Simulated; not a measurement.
# 2H-WSSe bilayer (AA) in a perpendicular field, part 3 of 3

What dipole does a perpendicular field induce in the 2H-WSSe bilayer (AA), and does the gap follow? A positive field points along +c.

Plane-wave DFT, PBE-D3(BJ), built-in PAW (set soft_1); PAW set soft_1 (the session's first sound run).

So far, gap along the path (eV): step 3 (atoms held, field 0) 1.09; step 5 (field -0.05 V/Å) 1.16; step 6 (field 0.1 V/Å) 0.959; step 7 (field 0.2 V/Å) 0.823; step 8 (field 0.3 V/Å) 0.688.

## Step 10: With spin-orbit coupling, k-mesh 12×12×1

This step: plane-wave DFT, PBE, fully relativistic PAW with spin-orbit coupling; PAW set soft_1.

Heavy atoms split their bands by spin-orbit coupling, so this run uses fully relativistic files and two-component states.

input.yaml

```yaml
crystal:
  lattice:
    - [3.218599314, 0.0, 0.0]
    - [-1.609299657, 2.7873887705, 0.0]
    - [0.0, 0.0, 28.0973920595]
  atoms:
    - { symbol: Se, position: [0.3333333333, 0.6666666667, 0.3203144257] }
    - { symbol: W, position: [0.0, 0.0, 0.3814979486] }
    - { symbol: S, position: [0.3333333333, 0.6666666667, 0.4363509202] }
    - { symbol: Se, position: [0.3333333333, 0.6666666667, 0.5635912833] }
    - { symbol: W, position: [0.0, 0.0, 0.6247475673] }
    - { symbol: S, position: [0.3333333333, 0.6666666667, 0.6796855743] }
kpoints:
  mp_grid: { grid: [12, 12, 1] }
  band_path:
    path: [[0, 0, 0], [0.5, 0, 0], [0.33333333, 0.33333333, 0], [0, 0, 0]]
    npoints: 16
hamiltonian:
  xc: pbe
  pseudopotentials: { kind: paw_fr, paw: { folder: soft_1 } }
magnetization:
  noncollinear: true
  spin_orbit: true
scf:
  occupations: { method: fermi_dirac, width: 0.02585 }
  convergence: { dr2_threshold: 1.0e-09 }
efield:
  axis: 3
  dipole_correction: true
  ramp_position: 0.97
  ramp_width: 0.06
  amplitude: 0
output:
  write_potential: true
  write_density: true
  volumetric_format: npy
```

Started as:

```bash
dft run input.yaml --threads 4 --pin off --max-ram 6144MiB --backend cpu --events-out ev --progress --plain --runs-dir out
```

Numbers of over 12 decimals in the logs are rounded to 6 here.

Log:

```text
[...]
non-collinear run that drives no moment, with spin-orbit: no starting moment large enough to seed its density (crystal.atoms[].spin), no starting occupations that ask for one, no magnetisation constraint and no magnetic field, so the semilocal B_xc is pinned to zero
Crystal: 6 atoms, lattice volume = 252.075 Å³
Basis set: ecut = 420 eV, 5001 PW (Γ)
Bands: 88, of which v1, the nominal top of the filled ones, is band 72 counted from 1 (71 counted from 0)
Symmetry: 6 space group operations + 6 with time reversal
[...]
k-points: 19 of 144 (time reversal used)
Projection manifold: j_resolved (fully-relativistic pseudo-atomic orbitals)
[...]
SCF iter   1: F=—  HF=-33568.568256 eV  |F-HF|=—  |Δ(HF+E_count)|=         —  Δρ=2.82e-2  dr2=2.94e0  dr2_m=0.00e0 (ungated)  ethr=3.10e-3  |M|=0.00e0 ∫|m|=0.00e0 μB  |m|>n=0.0e0 m-floor=0.0e0 τ_xc=0.0e0  β_m=0.30  p=0.000 e·Å  D=1.32e-6 V/Å  ΔV_dip=-0.00 eV  dr2_dipole=2.48e-1  V_vac-E_F(+/−)=5.63/5.63 eV  ⟨swp⟩=9.4  Hψ=9195  notcnv=0
[...]
spin=Noncollinear: Resta preconditioning applied to the charge; magnetization (m_x, m_y, m_z) channels mix plain (no charge-response kernel on spin).
SCF iter   2: F=—  HF=-33568.051877 eV  |F-HF|=—  |Δ(HF+E_count)|=   5.16e-1  Δρ=1.83e-2  dr2=1.06e0  dr2_m=0.00e0 (ungated)  ethr=3.10e-3  |M|=0.00e0 ∫|m|=0.00e0 μB  |m|>n=0.0e0 m-floor=0.0e0 τ_xc=0.0e0  β_m=0.47  p=-0.072 e·Å  D=-5.19e-2 V/Å  ΔV_dip=1.46 eV  dr2_dipole=4.55e-4  V_vac-E_F(+/−)=6.12/4.66 eV  ⟨swp⟩=2.1  Hψ=2061  notcnv=0  defer=189
[...]
SCF iter  14: F=-33567.756648 eV  HF=-33567.756648 eV  |F-HF|=6.55e-11  |Δ(HF+E_count)|=  1.16e-10  Δρ=3.22e-7  dr2=3.57e-10  dr2_m=0.00e0 (ungated)  ethr=1.39e-12  |M|=0.00e0 ∫|m|=0.00e0 μB  |m|>n=0.0e0 m-floor=0.0e0 τ_xc=0.0e0  p=-0.071 e·Å  D=-5.06e-2 V/Å  ΔV_dip=1.42 eV  dr2_dipole=4.62e-11  V_vac-E_F(+/−)=5.17/3.75 eV  ⟨swp⟩=11.5  Hψ=7653  notcnv=0
SCF 1 converged in 14 iterations: F = -33567.756648 eV  dr2 = 3.57e-10
[...]
SCF converged after 14 iterations
Magnetization: |M| = 0.0000 μB,  M = (+0.0000, +0.0000, +0.0000) μB
Absolute magnetization: 0.0000 μB (∫|m|)
  site 0: m = (+0.0000, +0.0000, +0.0000) μB, |m| = 0.0000 μB  (R = 1.04 Å)
  site 1: m = (+0.0000, +0.0000, +0.0000) μB, |m| = 0.0000 μB  (R = 1.00 Å)
  site 2: m = (+0.0000, +0.0000, +0.0000) μB, |m| = 0.0000 μB  (R = 1.00 Å)
  site 3: m = (+0.0000, +0.0000, +0.0000) μB, |m| = 0.0000 μB  (R = 1.04 Å)
  site 4: m = (+0.0000, +0.0000, +0.0000) μB, |m| = 0.0000 μB  (R = 1.00 Å)
  site 5: m = (+0.0000, +0.0000, +0.0000) μB, |m| = 0.0000 μB  (R = 1.00 Å)
Free energy (F): -33567.756648 eV
[...]
Internal energy: -33567.756648 eV  (E = F + TS)
E sigma→0 (E₀):  -33567.756648 eV
Fermi energy:    3.260851 eV
Dipole field:    D = -0.050645 V/Å  (p = -0.070551 e·Å, saw-weighted, corrected)
Work function:   Φ+ = 5.1715 eV   Φ− = 3.7485 eV
[...]
--- Band table (eV; the first three rows and the last of 19) ---
  k-point 0: bands = [... 68 lower, 1.9544, 1.9544, 2.6575, 2.6575, 4.8808, 4.8808, 4.9688, 4.9688, ... 12 higher]
  k-point 1: bands = [... 68 lower, 1.9339, 1.9806, 2.5729, 2.5994, 4.6873, 4.7112, 4.8674, 4.8799, ... 12 higher]
  k-point 2: bands = [... 68 lower, 1.7364, 1.7585, 2.2984, 2.3302, 4.1096, 4.2247, 4.6338, 4.6957, ... 12 higher]
  k-point 18: bands = [... 68 lower, 1.7804, 2.2110, 2.4622, 2.8919, 3.7661, 3.8043, 4.4505, 4.4899, ... 12 higher]
```

The job ended after 2 min (4 threads of Intel Xeon Platinum 8259CL at 2.50GHz (Skylake/Cascade Lake), shared host; peak memory 2.3 GiB).

This step gave:

```yaml
dipole_along_the_normal: -0.07055 e·Å
gap_along_the_path: 0.7668 eV
smallest_direct_gap_along_the_path: 0.8743 eV
step_between_the_vacuum_levels: 1.423 eV
ionisation_energy_upper_face: 5.540 eV
electron_affinity_upper_face: 4.774 eV
ionisation_energy_lower_face: 4.118 eV
gap_the_smaller_of_path_and_mesh: 0.7668 eV
```

The electronic bands at the labelled points (eV, zero at the Fermi level of the run, which the smearing sets inside the gap):

```tsv
point	band 69	band 70	band 71	band 72	band 73	band 74	band 75	band 76
Γ	-1.31	-1.31	-0.60	-0.60	1.62	1.62	1.71	1.71
halfway	-1.96	-1.94	-1.41	-1.39	0.64	0.81	1.27	1.29
M	-1.67	-1.67	-1.37	-1.37	1.38	1.38	1.82	1.82
halfway	-1.80	-1.46	-1.12	-0.77	1.05	1.23	1.72	1.80
K	-1.48	-1.05	-0.80	-0.37	0.51	0.54	1.19	1.23
halfway	-1.86	-1.76	-1.40	-1.17	0.40	0.58	1.10	1.22
Γ	-1.31	-1.31	-0.60	-0.60	1.62	1.62	1.71	1.71
```

The gap is 0.77 eV, with the valence edge 5.54 eV and the conduction edge 4.77 eV under the upper vacuum level.

## Step 11: With spin-orbit coupling, k-mesh 12×12×1, field 0.3 V/Å

The same in a field along the normal.

input.yaml, as its differences from that of step 10:

```diff
@@ -14,5 +14,3 @@
   mp_grid: { grid: [12, 12, 1] }
-  band_path:
-    path: [[0, 0, 0], [0.5, 0, 0], [0.33333333, 0.33333333, 0], [0, 0, 0]]
-    npoints: 16
+  band_path: { path: [[0, 0, 0], [0.12, 0, 0]], npoints: 24 }
 hamiltonian:
@@ -29,5 +27,5 @@
   dipole_correction: true
-  ramp_position: 0.97
-  ramp_width: 0.06
-  amplitude: 0
+  ramp_position: 0.953
+  ramp_width: 0.0887
+  amplitude: 0.3
 output:
```

Log:

```text
[...]
Crystal: 6 atoms, lattice volume = 252.075 Å³
Basis set: ecut = 420 eV, 5001 PW (Γ)
Bands: 88, of which v1, the nominal top of the filled ones, is band 72 counted from 1 (71 counted from 0)
Symmetry: 6 space group operations + 6 with time reversal
[...]
k-points: 19 of 144 (time reversal used)
[...]
k-point 0: bands = [... 68 lower, 1.8316, 1.8316, 2.8524, 2.8524, 4.6812, 4.6812, 4.7777, 4.7777, ... 12 higher]
  k-point 1: bands = [... 68 lower, 1.9086, 1.9164, 2.7683, 2.8049, 4.4827, 4.4838, 4.6588, 4.6973, ... 12 higher]
  k-point 2: bands = [... 68 lower, 1.7052, 1.7322, 2.5062, 2.5447, 3.8862, 4.0201, 4.4466, 4.5620, ... 12 higher]
  k-point 18: bands = [... 68 lower, 1.5763, 2.0060, 2.6625, 3.0903, 3.5646, 3.6020, 4.6502, 4.6926, ... 12 higher]
[key lines of the parts left out:]
SCF converged after 16 iterations
Magnetization: |M| = 0.0000 μB,  M = (+0.0000, +0.0000, +0.0000) μB
Free energy (F): -33567.759686 eV
Fermi energy:    3.258970 eV
Dipole field:    D = 0.065339 V/Å  (p = 0.091021 e·Å, saw-weighted, corrected)
```

The job ended after 1.8 min (4 threads; peak memory 2.3 GiB; 7.1 min of CPU time).

This step gave:

| Property | Result |
| --- | --- |
| dipole along the normal | 0.09102 e·Å |
| gap along the path | 1.344 eV |
| smallest direct gap along the path | 1.476 eV |
| gap, the smaller of path and mesh | 0.3663 eV |

The dipole is 0.0910 e·Å, and the gap 0.366 eV.

## Step 12: Spin splitting near the zone centre

This step: plane-wave DFT, PBE, fully relativistic PAW with spin-orbit coupling; spin splitting near the zone centre; PAW set soft_1.

Levels that meet at the zone centre are followed outwards; a split that grows in proportion to k gives the Rashba parameter as ΔE/2k.

Numbers from this step:

```yaml
largest_split_over_2k_that_stays_linear_in_k: 0.5590 eV Å
```

Groups of levels that meet at the zone centre and whose split, tested at two k, grows in proportion to k or stays under 1 meV; groups that fail this test are left out. Spin splitting, by row:

```tsv
level at the first point (eV from the Fermi level)	states	split at k = 0.034 1/A (eV)	split over 2k (eV Å)
-1.73	2	0.0378	0.559
-0.4066	2	0.008	0.1183
1.728	2	0.007	0.1035
```

## Step 13: Varying the input

This step: plane-wave DFT, PBE-D3(BJ), built-in PAW (set soft_1).

A run with a changed input: it repeats the earlier run at 0.05 V/Å with scf.mixing.algorithm to broyden, scf.mixing.beta to 0.5, scf.mixing.ndim to 16, scf.occupations.method from fermi_dirac to gaussian, scf.occupations.width from 0.02585 to 0.005 and crystal.symmetry to detect: false.

input.yaml

```yaml
crystal:
  lattice:
    - [3.218599314, 0.0, 0.0]
    - [-1.609299657, 2.7873887705, 0.0]
    - [0.0, 0.0, 28.0973920595]
  atoms:
    - { symbol: Se, position: [0.3333333333, 0.6666666667, 0.3203144257] }
    - { symbol: W, position: [0.0, 0.0, 0.3814979486] }
    - { symbol: S, position: [0.3333333333, 0.6666666667, 0.4363509202] }
    - { symbol: Se, position: [0.3333333333, 0.6666666667, 0.5635912833] }
    - { symbol: W, position: [0.0, 0.0, 0.6247475673] }
    - { symbol: S, position: [0.3333333333, 0.6666666667, 0.6796855743] }
  symmetry: { detect: false }
kpoints:
  mp_grid: { grid: [18, 18, 1] }
  band_path:
    path: [[0, 0, 0], [0.5, 0, 0], [0.33333333, 0.33333333, 0], [0, 0, 0]]
    npoints: 16
hamiltonian:
  xc: pbe
  dispersion: d3bj
  pseudopotentials: { kind: paw, paw: { folder: soft_1 } }
scf:
  occupations: { method: gaussian, width: 0.005 }
  convergence: { dr2_threshold: 1.0e-10 }
  mixing: { algorithm: broyden, beta: 0.5, ndim: 16 }
efield:
  axis: 3
  dipole_correction: true
  ramp_position: 0.97
  ramp_width: 0.06
  amplitude: 0.05
output:
  write_potential: true
  write_density: true
  volumetric_format: npy
```

Log:

```text
[...]
Crystal: 6 atoms, lattice volume = 252.075 Å³
Basis set: ecut = 420 eV, 5001 PW (Γ)
Bands: 44, of which v1, the nominal top of the filled ones, is band 36 counted from 1 (35 counted from 0)
Symmetry: 1 space group operations
k-points: 164 of 324 (time reversal used)
[...]
SCF iter   1: F=—  HF=-33521.151329 eV  |F-HF|=—  |Δ(HF+E_count)|=         —  Δρ=2.75e-2  dr2=2.88e0  ethr=3.10e-3  p=0.031 e·Å  D=2.21e-2 V/Å  ΔV_dip=-0.62 eV  dr2_dipole=2.72e-1  V_vac-E_F(+/−)=5.96/5.29 eV  ⟨swp⟩=10.0  Hψ=35378  notcnv=0
[...]
SCF iter  25: F=-33520.383988 eV  HF=-33520.383988 eV  |F-HF|=8.73e-11  |Δ(HF+E_count)|=  1.31e-10  Δρ=1.21e-7  dr2=4.38e-11  ethr=1.00e-12  p=-0.043 e·Å  D=-3.12e-2 V/Å  ΔV_dip=0.88 eV  dr2_dipole=1.98e-12  V_vac-E_F(+/−)=5.58/3.42 eV  ⟨swp⟩=12.0  Hψ=25215  notcnv=0
SCF 1 converged in 25 iterations: F = -33520.383988 eV  dr2 = 4.38e-11
[...]
SCF converged after 25 iterations
Stability not checked: this state was not tested for a lower state beside it, because the mixer in use, unlike msr1, does not test its closes by its own steps (another_mixer; see scf.mixing.algorithm and scf.lower_state_search)
Free energy (F): -33520.383988 eV
[...]
Internal energy: -33520.383988 eV  (E = F + TS)
E sigma→0 (E₀):  -33520.383988 eV
Fermi energy:    3.208706 eV
Dipole field:    D = -0.031177 V/Å  (p = -0.043431 e·Å, saw-weighted, corrected)
Work function:   not extracted (applied field tilts the vacuum); planar V_es + V_field profile in the machine report
[...]
--- Band table (eV; the first three rows and the last of 164) ---
  k-point 0: bands = [... 32 lower, 1.4896, 1.4896, 1.8934, 2.6351, 4.9277, 4.9277, 5.1712, 5.1712, ... 4 higher]
  k-point 1: bands = [... 32 lower, 1.4164, 1.4344, 1.9155, 2.6096, 4.8569, 4.9581, 4.9811, 5.1509, ... 4 higher]
  k-point 2: bands = [... 32 lower, 1.2368, 1.3199, 1.8913, 2.5151, 4.5108, 4.7560, 4.9087, 5.3099, ... 4 higher]
  k-point 163: bands = [... 32 lower, 0.9952, 1.0737, 1.7455, 1.7870, 4.7053, 4.9760, 5.4547, 5.6308, ... 4 higher]
```

Elapsed: 2.5 min, on 4 threads; peak memory 2 GiB; 9.9 min of CPU time.

This step gave:

```yaml
gap_on_the_k_mesh: 1.026 eV
dipole_along_the_normal: -0.04343 e·Å
gap_along_the_path: 1.026 eV
smallest_direct_gap_along_the_path: 1.076 eV
gap_the_smaller_of_path_and_mesh: 1.026 eV
```

The electronic bands at the labelled points (eV, zero at the Fermi level of the run, which the smearing sets inside the gap):

```tsv
point	band 33	band 34	band 35	band 36	band 37	band 38	band 39	band 40
Γ	-1.72	-1.72	-1.32	-0.57	1.72	1.72	1.96	1.96
halfway	-2.36	-2.06	-1.95	-1.35	0.76	1.29	1.48	2.02
M	-2.21	-2.13	-1.46	-1.42	1.50	1.77	2.25	2.42
halfway	-3.19	-2.65	-1.62	-0.87	1.17	1.91	2.07	2.34
K	-3.66	-2.84	-1.26	-0.51	0.56	1.32	1.76	2.53
halfway	-2.56	-2.10	-1.79	-1.22	0.51	1.24	1.38	1.77
Γ	-1.72	-1.72	-1.32	-0.57	1.72	1.72	1.96	1.96
```

```tsv
quantity	this run	earlier run	difference
dipole along the normal (e·Å)	-0.04343	-0.04343	2.0e-6
gap along the path (eV)	1.026	1.026	2.0e-6
smallest direct gap along the path (eV)	1.076	1.076	3.0e-6
gap on the k-mesh (eV)	1.026	1.026	2.8e-6
```

Nothing in the table moves by 0.01 in its unit (for the dipole 0.5 % and 5e-5 e·Å). The run took 25 SCF cycles against 16.

The path shows an indirect gap of 1.03 eV (valence top at K, conduction bottom between K and Γ). The least direct gap is 1.08 eV.

## Step 14: Varying the input: accuracy = "high" and scf.lower_state_search = "off"

Another changed input: it repeats the earlier run at 0.05 V/Å with accuracy to high and scf.lower_state_search to off.

input.yaml, as its differences from that of step 13:

```diff
@@ -12,3 +12,2 @@
     - { symbol: S, position: [0.3333333333, 0.6666666667, 0.6796855743] }
-  symmetry: { detect: false }
 kpoints:
@@ -23,5 +22,5 @@
 scf:
-  occupations: { method: gaussian, width: 0.005 }
+  occupations: { method: fermi_dirac, width: 0.02585 }
   convergence: { dr2_threshold: 1.0e-10 }
-  mixing: { algorithm: broyden, beta: 0.5, ndim: 16 }
+  lower_state_search: "off"
 efield:
@@ -36 +35,2 @@
   volumetric_format: npy
+accuracy: high
```

Log:

```text
[...]
Crystal: 6 atoms, lattice volume = 252.075 Å³
Basis set: ecut = 420 eV, 5001 PW (Γ)
Bands: 44, of which v1, the nominal top of the filled ones, is band 36 counted from 1 (35 counted from 0)
Symmetry: 6 space group operations
[...]
k-points: 37 of 324 (time reversal used)
[...]
SCF iter   1: F=—  HF=-33521.151251 eV  |F-HF|=—  |Δ(HF+E_count)|=         —  Δρ=2.75e-2  dr2=2.89e0  ethr=3.10e-3  p=0.031 e·Å  D=2.21e-2 V/Å  ΔV_dip=-0.62 eV  dr2_dipole=2.75e-1  V_vac-E_F(+/−)=5.98/5.31 eV  ⟨swp⟩=11.8  Hψ=8304  notcnv=0
[...]
SCF iter  16: F=-33520.383941 eV  HF=-33520.383941 eV  |F-HF|=7.28e-11  |Δ(HF+E_count)|=  1.46e-11  Δρ=4.79e-8  dr2=9.81e-12  ethr=1.00e-12  p=-0.043 e·Å  D=-3.12e-2 V/Å  ΔV_dip=0.88 eV  dr2_dipole=4.52e-14  V_vac-E_F(+/−)=5.59/3.43 eV  ⟨swp⟩=11.9  Hψ=5661  notcnv=0
SCF 1 converged in 16 iterations: F = -33520.383941 eV  dr2 = 9.81e-12
[...]
SCF converged after 16 iterations
Free energy (F): -33520.383941 eV
[...]
Internal energy: -33520.383941 eV  (E = F + TS)
E sigma→0 (E₀):  -33520.383941 eV
Fermi energy:    3.193988 eV
Dipole field:    D = -0.031176 V/Å  (p = -0.043430 e·Å, saw-weighted, corrected)
Work function:   not extracted (applied field tilts the vacuum); planar V_es + V_field profile in the machine report
[...]
--- Band table (eV; the first three rows and the last of 37) ---
  k-point 0: bands = [... 32 lower, 1.4896, 1.4896, 1.8934, 2.6351, 4.9278, 4.9278, 5.1712, 5.1712, ... 4 higher]
  k-point 1: bands = [... 32 lower, 1.4164, 1.4344, 1.9156, 2.6097, 4.8569, 4.9582, 4.9812, 5.1510, ... 4 higher]
  k-point 2: bands = [... 32 lower, 1.2368, 1.3199, 1.8913, 2.5151, 4.5109, 4.7561, 4.9088, 5.3100, ... 4 higher]
  k-point 36: bands = [... 32 lower, -0.4555, 0.3723, 1.9470, 2.6956, 3.7717, 4.5245, 4.9662, 5.7410, ... 4 higher]
```

The job ended after 31 s (4 threads; peak memory 0.86 GiB; 2 min of CPU time).

The electronic bands at the labelled points (eV, zero at the Fermi level of the run, which the smearing sets inside the gap):

```tsv
point	band 33	band 34	band 35	band 36	band 37	band 38	band 39	band 40
Γ	-1.70	-1.70	-1.30	-0.56	1.73	1.73	1.98	1.98
halfway	-2.35	-2.04	-1.93	-1.34	0.77	1.30	1.49	2.04
M	-2.20	-2.12	-1.45	-1.41	1.51	1.78	2.26	2.44
halfway	-3.18	-2.64	-1.60	-0.85	1.19	1.93	2.09	2.36
K	-3.65	-2.82	-1.25	-0.50	0.58	1.33	1.77	2.55
halfway	-2.54	-2.08	-1.77	-1.20	0.53	1.26	1.39	1.79
Γ	-1.70	-1.70	-1.30	-0.56	1.73	1.73	1.98	1.98
```

```tsv
quantity	this run	earlier run	difference
dipole along the normal (e·Å)	-0.04343	-0.04343	3.2e-6
gap along the path (eV)	1.026	1.026	8.9e-5
smallest direct gap along the path (eV)	1.076	1.076	8.5e-5
gap on the k-mesh (eV)	1.026	1.026	8.9e-5
```

Nothing in the table moves by 0.01 in its unit (for the dipole 0.5 % and 5e-5 e·Å).

## Step 15: What came out

```yaml
gap_without_field: 1.09 eV
ionisation_energy_upper_face: 5.77 eV
electron_affinity_upper_face: 4.67 eV
step_between_the_vacuum_levels: 1.42 eV
equivalent_conductor_thickness_atoms_held: 10.8 Å
largest_split_over_2k_that_stays_linear_in_k_at_0p3_v_a: 0.559 eV Å
```

**Reading.** The induced dipole equals that of a perfect conductor 10.82 Å thick, while the outer atoms lie 10.10 Å apart; an out-of-plane ε follows only once a thickness t is chosen, by 1 − 1/ε = 10.82 Å / t. The two faces differ: the vacuum level above lies 1.42 eV higher than the one below. The gap goes from 1.09 eV to 0.69 eV at 0.3 V/Å. With the field reversed the gap is 1.16 eV at -0.05 V/Å. Semilocal functionals give gaps that are too small, and excitons are not included. The field series itself is without spin-orbit coupling.

[Logs are printed without paths, hosts, clocks, repeated set-up lines and the standing remarks that a program may print on its own settings, such as how far it seeks lower states.]

[Hosts, paths, dates, database ids (printed as entryN), source tags and the programs' standing remarks are cut or masked in the printed files.]

[Maps of the electrostatic potential energy from the program leave out the sawtooth potential of an applied field or a dipole correction, so their vacuum need not be flat; planar profiles and work functions include it.]
